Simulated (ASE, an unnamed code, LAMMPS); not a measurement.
# Settings and their price: 1/2<110> screw dislocation dipole in Si (shuffle set) (120 atoms)

The cell holds 120 atoms: 120 Si. Its edges and angles: a = 33.258 Å, b = 18.911 Å, c = 3.840 Å, α = 95.8°, β = 90.0°, γ = 90.0°. It derives from Si (diamond-structure). Diamond-structure Si (a = 5.431 Å), x, y, z along [11-2], [111], [1-10], 5 x 2 x 1 period; two opposite 1/2<110> screw dislocations along z, half a cell apart on one glide plane, laid by the isotropic elastic field summed over images, cell tilted by half the Burgers vector; annealed from 200 K for 3 ps and minimised with a classical potential.

Geometry: as built.

Reference run: Kohn-Sham DFT, PBE, PAW (set soft_2), plane waves (unnamed code), cutoff 420 eV, k-mesh 1×1×4, fermi-dirac smearing of 0.05 eV.

```
r.m.s. force component                           : 0.09463 eV/Å
pressure                                         : 1.188 GPa
spacing of highest filled and lowest empty level : 0.0717 eV
SCF cycles                                       : 11
time                                             : 3.3 min on 4 threads of Arm Neoverse V1, shared host
```

Q: Estimate how much each variant changes the results, and its time and memory.
- norm-conserving potentials (490 eV)
- functional r2SCAN (500 eV)
- cutoff 350 eV
- Γ point alone
- cutoff 200 eV

Differences are against the plane-wave reference (Kohn-Sham DFT, PBE, PAW (set soft_2), plane waves), whose r.m.s. force component is 0.0946 eV/Å. Energies are set beside the reference only for runs with its functional, potentials and electron count. The program adds a Pulay correction for the finite basis to its stress, so pressure follows the cutoff otherwise than in a code without one. Times are for 4 threads of Arm Neoverse V1, shared host. The reference's time includes ELF and grids, which some other runs skip.

```csv
run,"Δ force, r.m.s. (meV/Å)",share of r.m.s. force (%),Δ energy (meV/atom),Δ pressure (GPa),cycles,time,host memory (GiB)
reference,-,-,-,-,11,3.3 min,6.1
norm-conserving potentials (490 eV),1.97,2.08,-,-0.0338,13,5.5 min,7.5
functional r2SCAN (500 eV),33.1,34.9,-,-1.25,12,12 min,7.6
cutoff 350 eV,0.472,0.498,3.95,0.0172,11,2.4 min,5.4
Γ point alone,170,180,1377,8.20,8,43 s,2.7
cutoff 200 eV,24.1,25.4,145,1.82,13,68 s,5.0
```

Among the changes of functional, dispersion, potentials or spin set against this reference, functional r2SCAN (500 eV) moves the forces most, by 33 meV/Å r.m.s. (35 %). Among numerical settings the force difference runs from 0.47 meV/Å (cutoff 350 eV) to 170 meV/Å (Γ point alone). The cell is under 6 Å thick along one periodic direction, so every atom has periodic images of itself close by, which move with it and show among its neighbours and in g(r).

[Logs are printed without paths, hosts, clocks, repeated set-up lines and the standing remarks that a program may print on its own settings, such as how far it seeks lower states.]

[Hosts, paths, dates, database ids (printed as entryN), source tags and the programs' standing remarks are cut or masked in the printed files.]
